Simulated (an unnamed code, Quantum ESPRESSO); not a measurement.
# STM maps of 1T-SiTe2, 1 layer, part 3 of 3

Wanted: constant-height and constant-current maps of 1T-SiTe2, 1 layer.

Quantum ESPRESSO 7.5; plane-wave DFT, LDA, GBRV ultrasoft pseudopotentials; geometry and cross-check by the unnamed code with PAW datasets.

So far. Step 2 (Geometry from the unnamed code): The relaxation lowers the energy by 707 meV an atom. Step 4 (Potential by pp.x): The vacuum is flat to 0.1 meV/Å, so its level is well defined. Inside the slab the curve depends on the local part of the pseudopotentials; only the vacuum level has a meaning of its own.

### Step 10. Cross-check with the unnamed code (continued)

Tip height over the top atom over a1 and a2. Window -1 to 0 eV about the Fermi level; constant current, set by the mean density at 2.5 Å.

Ten even steps from '_' (2.31 Å) to '@' (2.65 Å):
```
____..::--==++++**############**++++==--::..____
__..::--==++****####%%%%%%####****++==--::..____
..::--==++**####%%%%%%%%%%%%####**++==--::......
::--==++**####%%%%@@@@@@%%%%####**++==--::......
--==++**####%%@@@@@@@@@@@@%%####**++==--::::::::
==++**####%%@@@@@@@@@@@@@@%%####**++==--::::::--
++++**##%%@@@@@@@@@@@@@@@@%%##**++++==--------==
++**##%%%%@@@@@@@@@@@@@@%%%%##**++====------====
**####%%@@@@@@@@@@@@@@@@%%####**++==--------==++
**##%%%%@@@@@@@@@@@@@@%%%%##**++++==------==++++
**##%%%%@@@@@@@@@@@@%%%%##****++====----====++**
####%%%%%%@@@@@@%%%%%%####**++====------====++**
**####%%%%%%%%%%%%####****++++==--------==++++**
**##################****++++==----------==++++**
******########******++++====------------====++++
++++**********++++++++====--------------====++++
++++++++++++++++========----------------========
==================--------------------------====
------------------------------------------------
::::::::::::::--------==============--------::::
..........::::------======++++======------::::..
______....::::--====++++++++++++++====--::::....
______....::--====++++********++++====--::....__
______..::--==++++******##******++++==--::..____
```
Columns: a1 from 0 to 0.958; rows upwards: a2 from 0 to 0.958.

Tip height over the top atom over a1 and a2. Window -1 to 0 eV about the Fermi level; constant current, set by the mean density at 3.5 Å.

Ten even steps from '_' (3.34 Å) to '@' (3.59 Å):
```
____..::--==++**####%%%%%%%%####**++==--::..____
__..::--==++**####%%%%%%%%%%####**++==--::..____
..::--==++**####%%%%%%%%%%%%####**++==--::......
::--==++**####%%%%@@@@@@%%%%####**++==--::......
--==++**####%%@@@@@@@@@@@@%%####**++==--::::::::
==++**####%%@@@@@@@@@@@@@@%%####**++==----------
++**####%%@@@@@@@@@@@@@@@@%%####**++============
**####%%%%@@@@@@@@@@@@@@%%%%####**++++======++++
####%%%%@@@@@@@@@@@@@@@@%%%%####**++++++++++++**
##%%%%%%@@@@@@@@@@@@@@%%%%%%####****++++++****##
##%%%%%%@@@@@@@@@@@@%%%%%%####****************##
##%%%%%%%%@@@@@@%%%%%%%%######**************####
##%%%%%%%%%%%%%%%%%%%%########************######
##############################**********########
######################************************##
************************************************
++++++++++++++++++++************************++++
================++++++******************++++++==
--------------====++++****************++++====--
::::::::::::--====++++******##******++++====--::
..........::--====++******####******++====--::..
______....::--==++++****######****++++==--::....
______....::--==++**############**++==--::....__
______..::--==++**##############**++==--::..____
```
Columns: a1 from 0 to 0.958; rows upwards: a2 from 0 to 0.958.

### Step 11. Ground state, with K_POINTS = [4, 4, 1]

How much does a setting matter? One run is repeated with a change.

Level of this step: plane-wave DFT, LDA, GBRV ultrasoft pseudopotentials (Quantum ESPRESSO 7.5).

scf.w0.in

```
&control
  prefix = 'scf.w0'
  outdir = './out'
  pseudo_dir = './pseudo'
  calculation = 'scf'
  tprnfor = .true.
/
&system
  ibrav = 0
  nat = 3
  ntyp = 2
  ecutwfc = 40
  ecutrho = 200
  occupations = 'smearing'
  smearing = 'gaussian'
  degauss = 0.01
/
&electrons
  conv_thr = 1e-07
  mixing_beta = 0.4
  electron_maxstep = 120
  mixing_mode = 'local-TF'
/
ATOMIC_SPECIES
  Te  127.6000  te_lda_v1.uspp.F.UPF
  Si  28.0850  si_lda_v1.uspp.F.UPF
CELL_PARAMETERS angstrom
  3.42259699999053 0.00000000000000 0.00000000000000
  -1.71129849999526 2.96405594890820 0.00000000000000
  0.00000000000000 0.00000000000000 18.72064521160000
ATOMIC_POSITIONS crystal
  Te  0.666666666667 0.333333333333 0.402428483581
  Si  0.000000000000 0.000000000000 0.500000000000
  Te  0.333333333333 0.666666666667 0.597571516419
K_POINTS automatic
  4 4 1 0 0 0
```

Launch:

```sh
$ OMP_NUM_THREADS=1 mpirun -n 2 pw.x -nk 1 -in scf.w0.in > scf.w0.out
```

Hardware: 2 MPI ranks of Arm Neoverse V2, shared host.

The changed values were drawn from a wide range, not chosen for quality; the comparison shows what they did here together.

Beside the run it was changed from:

| quantity | this run | unchanged run | difference |
| --- | --- | --- | --- |
| free energy (eV) | -852.1464 | -852.4516 | 0.31 |
| SCF iterations | 12 | 12 |  |

The free energy moves by +1e+02 meV an atom.

### Step 12. What came out

```json
{"corrugation, -1 to 0 eV, current set at 2.5 Å": "0.32 Å", "corrugation, -1 to 0 eV, current set at 3.5 Å": "0.27 Å", "corrugation, 0 to 1 eV, current set at 2.5 Å": "0.41 Å", "corrugation, 0 to 1 eV, current set at 3.5 Å": "0.42 Å", "corrugation, -0.3 to 0 eV, current set at 2.5 Å": "0.42 Å", "corrugation, -0.3 to 0 eV, current set at 3.5 Å": "0.43 Å", "corrugation, 0 to 2.2 eV, current set at 2.5 Å": "0.24 Å", "corrugation, 0 to 2.2 eV, current set at 3.5 Å": "0.07 Å", "work function": "4.30 eV"}
```

In words: The largest range of heights, 0.43 Å, belongs to the window -0.3 to 0 eV. For filled states (-1 to 0 eV) the brightest point lies 0.0 Å, in the plane, from a top Te atom, and the map's contrast (largest over least) is 2.3. For empty states (0 to 1 eV) the brightest point lies 0.1 Å, in the plane, from a top Te atom, and the map's contrast (largest over least) is 2.6. A free electron at the Fermi level would decay with κ = 0.512 √4.30 = 1.06 1/Å; the first window decays with 1.35 1/Å, as deeper states and momentum along the surface both add to κ. Corrugations from the two codes differ by at most 0.12 Å; the cause was not traced. The unnamed code ran under PBE. The images are Tersoff-Hamann maps for an s-wave tip at heights below those of a real microscope, with no tip-induced band bending. Spin-orbit coupling is left out; depending on the atoms that carry the levels of interest, it can split and shift them by tens to hundreds of meV.

[Logs are printed without paths, hosts, clocks, repeated set-up lines and the standing remarks that a program may print on its own settings, such as how far it seeks lower states.]

[Hosts, paths, dates, database ids (printed as entryN), source tags and the programs' standing remarks are cut or masked in the printed files.]

[Maps of the electrostatic potential energy from the unnamed code leave out the sawtooth potential of an applied field or a dipole correction, so their vacuum need not be flat; planar profiles and work functions include it.]
